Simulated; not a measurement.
# LiBr (001) on SrNbO3(001): work function and capacitance, part 3 of 5

Aim: how a film of LiBr (001) changes the work function of SrNbO3(001), and how thick it looks to a field.

Plane-wave DFT, PBE-D3(BJ), built-in PAW.

So far, work function, upper face (eV): step 2 (the bare metal) 2.00; step 3 (17 atoms, units 1) 2.24.

### 6. Film on the metal, relaxed, 19 atoms, units 2

System of this step: 2 units of LiBr (001) on SrNbO3(001). The cell holds 19 atoms: 3 Sr, 9 O, 3 Nb, 2 Li and 2 Br. Its edges and angles: a = 3.889 Å, b = 3.889 Å, c = 34.136 Å, α = 90.0°, β = 90.0°, γ = 90.0°. Regions: metal, 15 atoms (3 Sr, 9 O and 3 Nb); film, 4 atoms (2 Li and 2 Br). Vacuum lies along c.

The next thickness, treated alike, to see whether the work function has settled and what the added layers screen.

The input, input.yaml:

```yaml
crystal:
  lattice:
    - [3.8890873, 0.0, 0.0]
    - [0.0, 3.8890873, 0.0]
    - [0.0, 0.0, 34.1357398802]
  atoms:
    - { symbol: Sr, position: [0.0, 0.0, 0.2636532863] }
    - { symbol: O, position: [0.5, 0.5, 0.2636532863] }
    - { symbol: Nb, position: [0.5, 0.5, 0.3241162493] }
    - { symbol: O, position: [0.0, 0.5, 0.3241162493] }
    - { symbol: O, position: [0.5, 0.0, 0.3241162493] }
    - { symbol: Sr, position: [0.0, 0.0, 0.3845792122] }
    - { symbol: O, position: [0.5, 0.5, 0.3845792122] }
    - { symbol: Nb, position: [0.5, 0.5, 0.4450421752] }
    - { symbol: O, position: [0.0, 0.5, 0.4450421752] }
    - { symbol: O, position: [0.5, 0.0, 0.4450421752] }
    - { symbol: Sr, position: [0.0, 0.0, 0.5055051382] }
    - { symbol: O, position: [0.5, 0.5, 0.5055051382] }
    - { symbol: Nb, position: [0.5, 0.5, 0.5659681011] }
    - { symbol: O, position: [0.0, 0.5, 0.5659681011] }
    - { symbol: O, position: [0.5, 0.0, 0.5659681011] }
    - { symbol: Li, position: [0.5, 0.5, 0.6557859873] }
    - { symbol: Br, position: [0.0, 0.0, 0.6557859873] }
    - { symbol: Li, position: [0.0, 0.0, 0.7363467137] }
    - { symbol: Br, position: [0.5, 0.5, 0.7363467137] }
kpoints:
  mp_grid: { grid: [10, 10, 1] }
hamiltonian:
  xc: pbe
  dispersion: d3bj
scf:
  occupations: { method: fermi_dirac, width: 0.1 }
  convergence: { dr2_threshold: 1.0e-09 }
efield:
  axis: 3
  dipole_correction: true
  ramp_position: 0.97
  ramp_width: 0.06
relax:
  f_tol: 0.01
  max_steps: 90
  constraints: [{ sites: [0, 1, 2, 3, 4, 5, 6] }]
output:
  dos: { projected: true, e_range: [-8, 6] }
  bader: true
  write_potential: true
  write_density: true
  volumetric_format: npy
  elf: true
```

Run with:

```
dft run input.yaml --threads 4 --pin off --max-ram 12288MiB --backend cpu --events-out ev --progress --plain --runs-dir out
```

Numbers of over 12 decimals in the logs are rounded to 6 here.

The log of the run:

```text
[...]
Crystal: 19 atoms, lattice volume = 516.303 Å³
Basis set: ecut = 420 eV, 10203 PW (Γ), exchange–correlation on 54×54×480 points (8 copies of the dense FFT grid, shifted against one another)
Bands: 91, of which v1, the nominal top of the filled ones, is band 72 counted from 1 (71 counted from 0)
Symmetry: 8 space group operations
[...]
k-points: 21 of 100
[...]
SCF iter   1: F=—  HF=-35399.400156 eV  |F-HF|=—  |Δ(HF+E_count)|=         —  Δρ=4.65e-3  dr2=2.36e0  ethr=1.77e-3  p=-0.172 e·Å  D=-6.03e-2 V/Å  ΔV_dip=2.06 eV  dr2_dipole=1.18e0  V_vac-E_F(+/−)=4.11/2.05 eV  ⟨swp⟩=12.9  Hψ=11994  notcnv=0  defer=11
[...]
SCF iter  16: F=-35399.310845 eV  HF=-35399.310845 eV  |F-HF|=1.38e-10  |Δ(HF+E_count)|=  2.33e-10  Δρ=1.11e-7  dr2=3.08e-10  ethr=1.00e-12  p=-0.044 e·Å  D=-1.54e-2 V/Å  ΔV_dip=0.53 eV  dr2_dipole=5.10e-11  V_vac-E_F(+/−)=2.80/2.28 eV  ⟨swp⟩=15.3  Hψ=12696  notcnv=0
[...]
SCF 1 converged in 16 iterations: F = -35399.310845 eV  dr2 = 3.08e-10
[...]
relax step   1: F+E_penalty+E_count = -35399.31084471 eV  Δ(F+E_penalty+E_count) = +0.000e0 eV  max|allowed force component| = 1.882e0 eV/Å  Δτ_max = 0.0000 Å  (16 SCF iters, accepted)
[...]
SCF iter  12: F=-35399.573495 eV  HF=-35399.573495 eV  |F-HF|=1.75e-10  |Δ(HF+E_count)|=  4.15e-10  Δρ=1.05e-7  dr2=1.90e-10  ethr=1.00e-12  p=-0.014 e·Å  D=-4.75e-3 V/Å  ΔV_dip=0.16 eV  dr2_dipole=7.24e-11  V_vac-E_F(+/−)=2.44/2.28 eV  ⟨swp⟩=14.5  Hψ=12599  notcnv=0
[...]
SCF 2 converged in 12 iterations: F = -35399.573495 eV  dr2 = 1.90e-10
relax step   2: F+E_penalty+E_count = -35399.57349550 eV  Δ(F+E_penalty+E_count) = -2.627e-1 eV  max|allowed force component| = 4.609e-1 eV/Å  Δτ_max = 0.1949 Å  (12 SCF iters, accepted)
SCF iter   1: F=—  HF=-35399.675633 eV  |F-HF|=—  |Δ(HF+E_count)|=         —  Δρ=3.29e-3  dr2=5.89e-1  ethr=2.58e-3  p=-0.014 e·Å  D=-4.75e-3 V/Å  ΔV_dip=0.16 eV  dr2_dipole=1.93e-1  V_vac-E_F(+/−)=2.40/2.24 eV  ⟨swp⟩=4.2  Hψ=3961  notcnv=0  defer=33
[...]
SCF iter  11: F=-35399.652406 eV  HF=-35399.652406 eV  |F-HF|=9.46e-11  |Δ(HF+E_count)|=  2.40e-10  Δρ=1.28e-7  dr2=2.94e-10  ethr=1.00e-12  p=-0.015 e·Å  D=-5.36e-3 V/Å  ΔV_dip=0.18 eV  dr2_dipole=5.52e-13  V_vac-E_F(+/−)=2.46/2.28 eV  ⟨swp⟩=14.0  Hψ=12151  notcnv=0
[...]
SCF 3 converged in 11 iterations: F = -35399.652406 eV  dr2 = 2.94e-10
relax step   3: F+E_penalty+E_count = -35399.65240630 eV  Δ(F+E_penalty+E_count) = -7.891e-2 eV  max|allowed force component| = 1.303e-1 eV/Å  Δτ_max = 0.1901 Å  (11 SCF iters, accepted)
[...]
relax step   4: F+E_penalty+E_count = -35399.66684589 eV  Δ(F+E_penalty+E_count) = -1.444e-2 eV  max|allowed force component| = 7.753e-2 eV/Å  Δτ_max = 0.1615 Å  (11 SCF iters, accepted)
[...]
relax step   5: F+E_penalty+E_count = -35399.66917776 eV  Δ(F+E_penalty+E_count) = -2.332e-3 eV  max|allowed force component| = 5.158e-2 eV/Å  Δτ_max = 0.0742 Å  (10 SCF iters, accepted)
[...]
relax step   6: F+E_penalty+E_count = -35399.66858485 eV  Δ(F+E_penalty+E_count) = +5.929e-4 eV  max|allowed force component| = 1.592e-1 eV/Å  Δτ_max = 0.0483 Å  (11 SCF iters, rejected (line search))
[...]
relax step   7: F+E_penalty+E_count = -35399.66954386 eV  Δ(F+E_penalty+E_count) = -3.661e-4 eV  max|allowed force component| = 5.610e-3 eV/Å  Δτ_max = 0.0235 Å  (10 SCF iters, accepted)
SCF iter   1: F=—  HF=-35399.668082 eV  |F-HF|=—  |Δ(HF+E_count)|=         —  Δρ=2.79e-4  dr2=6.97e-4  ethr=5.45e-5  p=-0.011 e·Å  D=-3.88e-3 V/Å  ΔV_dip=0.13 eV  dr2_dipole=9.12e-5  V_vac-E_F(+/−)=2.41/2.28 eV  ⟨swp⟩=3.0  Hψ=3303  notcnv=0  defer=23
[...]
SCF iter  10: F=-35399.669623 eV  HF=-35399.669623 eV  |F-HF|=9.46e-11  |Δ(HF+E_count)|=  9.46e-11  Δρ=1.48e-7  dr2=9.92e-11  ethr=1.00e-12  p=-0.010 e·Å  D=-3.67e-3 V/Å  ΔV_dip=0.13 eV  dr2_dipole=4.17e-13  V_vac-E_F(+/−)=2.41/2.28 eV  ⟨swp⟩=8.8  Hψ=11243  notcnv=0
[...]
SCF 8 converged in 10 iterations: F = -35399.669623 eV  dr2 = 9.92e-11
relax step   8: F+E_penalty+E_count = -35399.66962325 eV  Δ(F+E_penalty+E_count) = -7.940e-5 eV  max|allowed force component| = 3.325e-3 eV/Å  Δτ_max = 0.0218 Å  (10 SCF iters, accepted)
[...]
SCF converged after 10 iterations
Free energy (F): -35399.669623 eV
[...]
Internal energy: -35399.486792 eV  (E = F + TS)
E sigma→0 (E₀):  -35399.578207 eV
Entropy (-TS):   -0.182832 eV (-9.623 meV/atom)
Fermi energy:    5.181379 eV
Dipole field:    D = -0.003670 V/Å  (p = -0.010472 e·Å, saw-weighted, corrected)
Work function:   Φ+ = 2.4061 eV   Φ− = 2.2805 eV
[...]
--- Forces (eV/Å), atoms counted from 1 ---
  atom   1  Sr     0.00000000     0.00000000     0.39456211
  atom   2  O     -0.00000000     0.00000000    -0.12206361
  atom   3  Nb    -0.00000000     0.00000000    -0.65450902
  atom   4  O      0.00000000     0.00000000     0.13563378
  atom   5  O      0.00000000     0.00000000     0.13563378
  atom   6  Sr     0.00000000     0.00000000     0.11648271
  atom   7  O     -0.00000000     0.00000000    -0.00621039
  atom   8  Nb     0.00000000     0.00000000     0.00157616
  atom   9  O      0.00000000     0.00000000    -0.00105993
  atom  10  O     -0.00000000     0.00000000    -0.00105993
  atom  11  Sr     0.00000000    -0.00000000     0.00277629
  atom  12  O      0.00000000     0.00000000     0.00022097
  atom  13  Nb    -0.00000000     0.00000000    -0.00332485
  atom  14  O      0.00000000     0.00000000     0.00042071
  atom  15  O     -0.00000000     0.00000000     0.00042071
  atom  16  Li     0.00000000    -0.00000000     0.00038501
  atom  17  Br    -0.00000000     0.00000000    -0.00013186
  atom  18  Li    -0.00000000     0.00000000    -0.00073183
  atom  19  Br     0.00000000    -0.00000000     0.00099753
  max |Σ_I F_I| component: 1.84e-5 eV/Å
--- Band table (eV; the first three rows and the last of 21) ---
  k-point 0: bands = [... 68 lower, 1.3514, 1.3514, 4.0148, 4.1515, 4.1515, 4.1727, 4.4608, 4.9714, ... 15 higher]
  k-point 1: bands = [... 68 lower, 1.2432, 1.2472, 4.1676, 4.3314, 4.4031, 4.4752, 4.7712, 5.0416, ... 15 higher]
  k-point 2: bands = [... 68 lower, 1.0906, 1.2734, 4.2353, 5.0517, 5.0761, 5.0786, 5.2369, 5.3226, ... 15 higher]
  k-point 20: bands = [... 68 lower, 1.4750, 2.0555, 5.8143, 7.0859, 7.0859, 7.2332, 7.2332, 7.3249, ... 15 higher]
--- Relaxed structure (8 steps of the walk, 7 accepted, 0 SCFs on fresh bases) ---
  F+E_penalty+E_count = -35399.66962325 eV   max|allowed force component| = 3.325e-3 eV/Å
  atoms:
    - { symbol: Sr, position: [0.0, 0.0, 0.2636532863] }
    - { symbol: O, position: [0.5, 0.5, 0.2636532863] }
    - { symbol: Nb, position: [0.5, 0.5, 0.324116] }
    - { symbol: O, position: [0.0, 0.5, 0.324116] }
    - { symbol: O, position: [0.5, 0.0, 0.324116] }
    - { symbol: Sr, position: [0.0, 0.0, 0.384579] }
    - { symbol: O, position: [0.5, 0.5, 0.384579] }
    - { symbol: Nb, position: [0.5, 0.5, 0.444766] }
    - { symbol: O, position: [-3.8745817522238155e-19, 0.5, 0.444815] }
    - { symbol: O, position: [0.5, 0.0, 0.444815] }
    - { symbol: Sr, position: [3.8346843392849225e-18, 0, 0.507754] }
    - { symbol: O, position: [0.5, 0.5, 0.505135] }
    - { symbol: Nb, position: [0.5, 0.5, 0.562978] }
    - { symbol: O, position: [-2.2319434559389603e-18, 0.5, 0.564659] }
    - { symbol: O, position: [0.5, 0.0, 0.564659] }
    - { symbol: Li, position: [0.5, 0.5, 0.674998] }
    - { symbol: Br, position: [1.2584714797173573e-17, 0.0, 0.663166] }
    - { symbol: Li, position: [2.3532864556797845e-18, 0.0, 0.737727] }
    - { symbol: Br, position: [0.5, 0.5, 0.748737] }
--- Bader charges: 19 sites ---
  site symbol  charge [e]  shift [e]
     0     Sr      1.5202     0.0000
     1      O     -1.4489     0.0002
     2     Nb      2.4401     0.0037
     3      O     -1.3087     0.0016
     4      O     -1.3087     0.0016
     5     Sr      1.5731     0.0000
     6      O     -1.3473     0.0004
     7     Nb      2.3938     0.0037
     8      O     -1.3036     0.0016
     9      O     -1.3036     0.0016
    10     Sr      1.5701     0.0000
    11      O     -1.2977     0.0009
    12     Nb      2.3304     0.0041
    13      O     -1.2487     0.0017
    14      O     -1.2487     0.0017
    15     Li      0.8934     0.0004
    16     Br     -0.9031     0.0004
    17     Li      0.8980     0.0004
    18     Br     -0.9000     0.0004
  estimated error of the sums over rays = 4.1e-4 e
```

Run time: 5.3 min. Hardware: 4 threads of Arm Neoverse V1, shared host; peak memory 1.8 GiB; 21 min of CPU time.

The steps of the relaxation:

```
step  energy less that of the first step (eV)  largest force component (eV/Å)
   1                                   0.0000                          1.8821
   2                                  -0.2626                          0.4609
   3                                  -0.3416                          0.1303
   4                                  -0.3560                          0.0775
   5                                  -0.3583                          0.0516
   6                                  -0.3577                          0.1592
   7                                  -0.3587                          0.0056
   8                                  -0.3588                          0.0033
```

Relaxation step 6 was tried and not accepted.

Forces are held to the 8 operations that the run works with; a distortion that breaks them can't arise in this run.

The atoms that moved most (Å):

```
atom     dx     dy      dz  length
Li16  0.000  0.000   0.656   0.656
Br19  0.000  0.000   0.423   0.423
Br17  0.000  0.000   0.252   0.252
Nb13  0.000  0.000  -0.102   0.102
Sr11  0.000  0.000   0.077   0.077
Li18  0.000  0.000   0.047   0.047
 O15  0.000  0.000  -0.045   0.045
 O14  0.000  0.000  -0.045   0.045
```

Final coordinates:

```cif
data_structure
_symmetry_space_group_name_H-M 'P 1'
_symmetry_Int_Tables_number 1
_cell_length_a 3.8891
_cell_length_b 3.8891
_cell_length_c 34.1357
_cell_angle_alpha 90.000
_cell_angle_beta 90.000
_cell_angle_gamma 90.000
_cell_volume 516.30
loop_
_atom_site_label
_atom_site_type_symbol
_atom_site_fract_x
_atom_site_fract_y
_atom_site_fract_z
_atom_site_occupancy
Sr1 Sr 0.00000 0.00000 0.26365 1
O2 O 0.50000 0.50000 0.26365 1
Nb3 Nb 0.50000 0.50000 0.32412 1
O4 O 0.00000 0.50000 0.32412 1
O5 O 0.50000 0.00000 0.32412 1
Sr6 Sr 0.00000 0.00000 0.38458 1
O7 O 0.50000 0.50000 0.38458 1
Nb8 Nb 0.50000 0.50000 0.44477 1
O9 O 0.00000 0.50000 0.44481 1
O10 O 0.50000 0.00000 0.44481 1
Sr11 Sr 0.00000 0.00000 0.50775 1
O12 O 0.50000 0.50000 0.50514 1
Nb13 Nb 0.50000 0.50000 0.56298 1
O14 O 0.00000 0.50000 0.56466 1
O15 O 0.50000 0.00000 0.56466 1
Li16 Li 0.50000 0.50000 0.67500 1
Br17 Br 0.00000 0.00000 0.66317 1
Li18 Li 0.00000 0.00000 0.73773 1
Br19 Br 0.50000 0.50000 0.74874 1
```

This step gave:

```
energy at zero smearing        : -35399.5782 eV
work function, upper face      : 2.406 eV
work function, lower face      : 2.280 eV
dipole along the normal        : -0.01047 e·Å
step between the vacuum levels : 0.1257 eV
```

The density of states has structure finer than the step of the table below, so its rows give means over 0.5 eV, whole bins alone (the curve runs from -8 to 2 eV). Peaks (eV: height): -7.65: 30.8, -6.49: 23.3, -5.09: 25.9, -5.02: 31.3, -4.60: 29.8, -4.49: 28.6, -3.93: 23.1.

Table of density of states by energy, zero at the Fermi level; means over each step:

```
energy (eV)  density of states (states/eV a cell)
       -7.5                                  12.7
       -7.0                                  10.8
       -6.5                                  18.1
       -6.0                                  13.3
       -5.5                                  13.6
       -5.0                                  19.7
       -4.5                                  20.9
       -4.0                                  11.1
       -3.5                                  1.15
       -3.0                                 0.132
       -2.5                                     0
       -2.0                                     0
       -1.5                                     0
       -1.0                                  1.13
       -0.5                                  2.44
        0.0                                  5.09
        0.5                                  6.89
        1.0                                  9.57
        1.5                                  9.55
```

Projected DOS per atom over height of the atomic layer and energy from the Fermi level. Layers: SrO NbO2 SrO NbO2 SrO NbO2 LiBr LiBr from below.

Values in states/eV, 22 rows by 8 columns, each cell a mean:
```
0.19 0.76 0.11 0.86 0.10 0.79 0.03 0.23
0.37 0.62 0.11 0.61 0.12 0.63 0.05 0.22
0.31 0.65 0.17 0.71 0.25 0.82 0.15 0.03
0.28 0.45 0.03 0.26 0.12 0.66 0.18 0.02
0.24 0.46 0.03 0.29 0.07 0.49 0.02 0.00
0.02 0.17 0.01 0.32 0.00 0.26 0.00 0.00
0.02 0.11 0.01 0.20 0.00 0.13 0.00 0.00
0.00 0.00 0.00 0.00 0.00 0.00 0.00 0.00
0.00 0.00 0.00 0.00 0.00 0.00 0.00 0.00
0.00 0.00 0.00 0.00 0.00 0.00 0.00 0.00
0.00 0.00 0.00 0.00 0.00 0.00 0.00 0.00
0.00 0.00 0.00 0.00 0.00 0.15 0.00 0.00
1.05 0.21 0.11 0.10 0.01 0.30 0.00 0.00
2.43 0.69 0.53 0.50 0.35 0.98 0.10 0.06
1.22 0.70 0.58 1.19 0.74 1.24 1.61 1.35
0.39 0.81 1.24 0.80 0.50 0.98 1.64 1.82
0.16 0.74 0.38 0.84 0.33 0.79 1.05 1.18
0.20 0.88 0.58 0.71 0.46 0.89 0.63 0.69
0.15 1.06 0.68 0.96 0.98 0.98 1.30 1.33
0.12 1.05 0.52 1.00 0.67 0.93 0.15 0.08
0.10 1.10 0.41 0.92 0.61 0.65 0.01 0.00
0.07 0.78 0.64 0.94 0.92 0.61 0.00 0.00
```
Columns: height of the atomic layer (Å) from 9 to 25.4 (not evenly spaced); rows upwards: energy from the Fermi level (eV) from -7.95 to 1.95.

Valence density in the ca plane at fractional y = 0.500, with atoms of O and Nb and Li and Br within 0.2 Å of it. It is the smooth field of the valence electrons, not physical close to the nuclei.

Ten even steps from '0' (0.0 e/Å³) to '9' (7.0 e/Å³), each cell a mean:
```
00000000000000000000000167300000001475100000
00000000000000000000000012100000000121000000
00000000000000000000000011100000000111000000
00000000000000000024310256410143101465101342
00000000000000000169721476621498312667312795
00000000000000000147511367511376202576202574
00000000000000000011100133200011000232100111
00000000000000000000000011000000000011000000
00000000000000000000000134200000000243100000
00000000000000000000000279510000001597100000
```
Columns run along c (16.0 Å, from fractional 0.06 to 0.53 of the cell), rows up along a (3.9 Å). Atoms in or near the plane, at fractional coordinates: O at (0.26, 0.50), Nb at (0.32, 0.50), O at (0.32, 0.00), O at (0.38, 0.50), Nb at (0.44, 0.50), O at (0.44, 0.00), O at (0.51, 0.50).

Electrostatic potential energy in the ca plane at fractional y = 0.500, with atoms of O and Nb and Li and Br within 0.2 Å of it. With pseudopotentials it is smooth inside the atoms' cores, unlike the true potential.

Ten even steps from '0' (-72 eV) to '9' (8 eV), each cell a mean:
```
99999999999999999963479999999743699999998435
99999999999999999987799999999977899999999878
99999999999999999876689999999766789999998667
99999999999986589631158865697411378756885113
99999999999963258500027742486200168523672000
99999999999974468610037853587300268634773001
99999999999998899753468987898643589978986435
99999999999999999987889999999887899999998878
99999999999999999975689999999855799999999657
99999999999999999952379999999632599999997424
```
Columns run along c (16.0 Å, from fractional 0.12 to 0.59 of the cell; values clipped at the 3rd and 97th percentile), rows up along a (3.9 Å). Atoms in or near the plane, at fractional coordinates: O at (0.26, 0.50), Nb at (0.32, 0.50), O at (0.32, 0.00), O at (0.38, 0.50), Nb at (0.44, 0.50), O at (0.44, 0.00), O at (0.51, 0.50), Nb at (0.56, 0.50), O at (0.56, 0.00).

ELF in the ca plane at fractional y = 0.500, with atoms of O and Nb and Li and Br within 0.2 Å of it. It is the smooth field of the valence electrons, not physical close to the nuclei.

Ten even steps from '0' (0.02) to '9' (0.82), each cell a mean:
```
12344321000000002897895100016987972000059879
12333310001234311478762022102678631122125787
11232200002578862123321378731233212687412333
01222100014799994388862799962788824999826988
01222100014896595583582884873853845956837538
01222100014898794486782797973876935978837769
01232100013699983257741599941477513899614776
11233210001467631134321146411244311355212344
12333310000111101699984000004899961000037999
12344321000000003895696100017965982000059748
```
Columns run along c (16.0 Å, from fractional 0.12 to 0.59 of the cell), rows up along a (3.9 Å). Atoms in or near the plane, at fractional coordinates: O at (0.26, 0.50), Nb at (0.32, 0.50), O at (0.32, 0.00), O at (0.38, 0.50), Nb at (0.44, 0.50), O at (0.44, 0.00), O at (0.51, 0.50), Nb at (0.56, 0.50), O at (0.56, 0.00).

The relaxation took 8 steps and lowered the energy by 0.36 eV; the largest force on the free atoms ends at 0.0033 eV/Å.

The work function is now 2.41 eV, +0.41 eV from the bare metal.

### 7. Single point, 19 atoms, units 2, field 0.1 V/Å

The input, input.yaml:

```yaml
crystal:
  lattice:
    - [3.8890873, 0.0, 0.0]
    - [0.0, 3.8890873, 0.0]
    - [0.0, 0.0, 34.1357398802]
  atoms:
    - { symbol: Sr, position: [0.0, 0.0, 0.2636532863] }
    - { symbol: O, position: [0.5, 0.5, 0.2636532863] }
    - { symbol: Nb, position: [0.5, 0.5, 0.3241162493] }
    - { symbol: O, position: [0.0, 0.5, 0.3241162493] }
    - { symbol: O, position: [0.5, 0.0, 0.3241162493] }
    - { symbol: Sr, position: [0.0, 0.0, 0.3845792122] }
    - { symbol: O, position: [0.5, 0.5, 0.3845792122] }
    - { symbol: Nb, position: [0.5, 0.5, 0.4447658222] }
    - { symbol: O, position: [0.0, 0.5, 0.4448149717] }
    - { symbol: O, position: [0.5, 0.0, 0.4448149717] }
    - { symbol: Sr, position: [0.0, 0.0, 0.5077537771] }
    - { symbol: O, position: [0.5, 0.5, 0.5051353388] }
    - { symbol: Nb, position: [0.5, 0.5, 0.5629777274] }
    - { symbol: O, position: [0.0, 0.5, 0.5646593011] }
    - { symbol: O, position: [0.5, 0.0, 0.5646593011] }
    - { symbol: Li, position: [0.5, 0.5, 0.6749982245] }
    - { symbol: Br, position: [0.0, 0.0, 0.6631655983] }
    - { symbol: Li, position: [0.0, 0.0, 0.7377266686] }
    - { symbol: Br, position: [0.5, 0.5, 0.7487371445] }
kpoints:
  mp_grid: { grid: [10, 10, 1] }
hamiltonian:
  xc: pbe
  dispersion: d3bj
scf:
  occupations: { method: fermi_dirac, width: 0.1 }
  convergence: { dr2_threshold: 1.0e-10 }
efield:
  axis: 3
  dipole_correction: true
  ramp_position: 0.97
  ramp_width: 0.06
  amplitude: 0.1
output:
  write_potential: true
  write_density: true
  volumetric_format: npy
```

The log of the run:

```text
[...]
Crystal: 19 atoms, lattice volume = 516.303 Å³
Basis set: ecut = 420 eV, 10203 PW (Γ)
Bands: 91, of which v1, the nominal top of the filled ones, is band 72 counted from 1 (71 counted from 0)
Symmetry: 8 space group operations
[...]
k-points: 21 of 100
[...]
k-point 0: bands = [... 68 lower, 1.2551, 1.2551, 3.9173, 4.0539, 4.0539, 4.0747, 4.3623, 4.8543, ... 15 higher]
  k-point 1: bands = [... 68 lower, 1.1508, 1.1556, 4.0698, 4.2339, 4.3056, 4.3773, 4.6728, 4.9293, ... 15 higher]
  k-point 2: bands = [... 68 lower, 0.9972, 1.1859, 4.1374, 4.9551, 4.9787, 4.9816, 5.1392, 5.2104, ... 15 higher]
  k-point 20: bands = [... 68 lower, 1.3874, 1.9597, 5.7489, 6.9900, 6.9900, 7.1412, 7.1412, 7.3808, ... 15 higher]
[key lines of the parts left out:]
SCF converged after 24 iterations
Free energy (F): -35399.674931 eV
Fermi energy:    5.083548 eV
Dipole field:    D = 0.056201 V/Å  (p = 0.160356 e·Å, saw-weighted, corrected)
```

Run time: 1.7 min. Hardware: 4 threads; peak memory 1.8 GiB.

The dipole is 0.160 e·Å.

[end of part 3 of 5]

[Logs are printed without paths, hosts, clocks, repeated set-up lines and the standing remarks that a program may print on its own settings, such as how far it seeks lower states.]

[Hosts, paths, dates, database ids (printed as entryN), source tags and the programs' standing remarks are cut or masked in the printed files.]

[Maps of the electrostatic potential energy from the program leave out the sawtooth potential of an applied field or a dipole correction, so their vacuum need not be flat; planar profiles and work functions include it.]
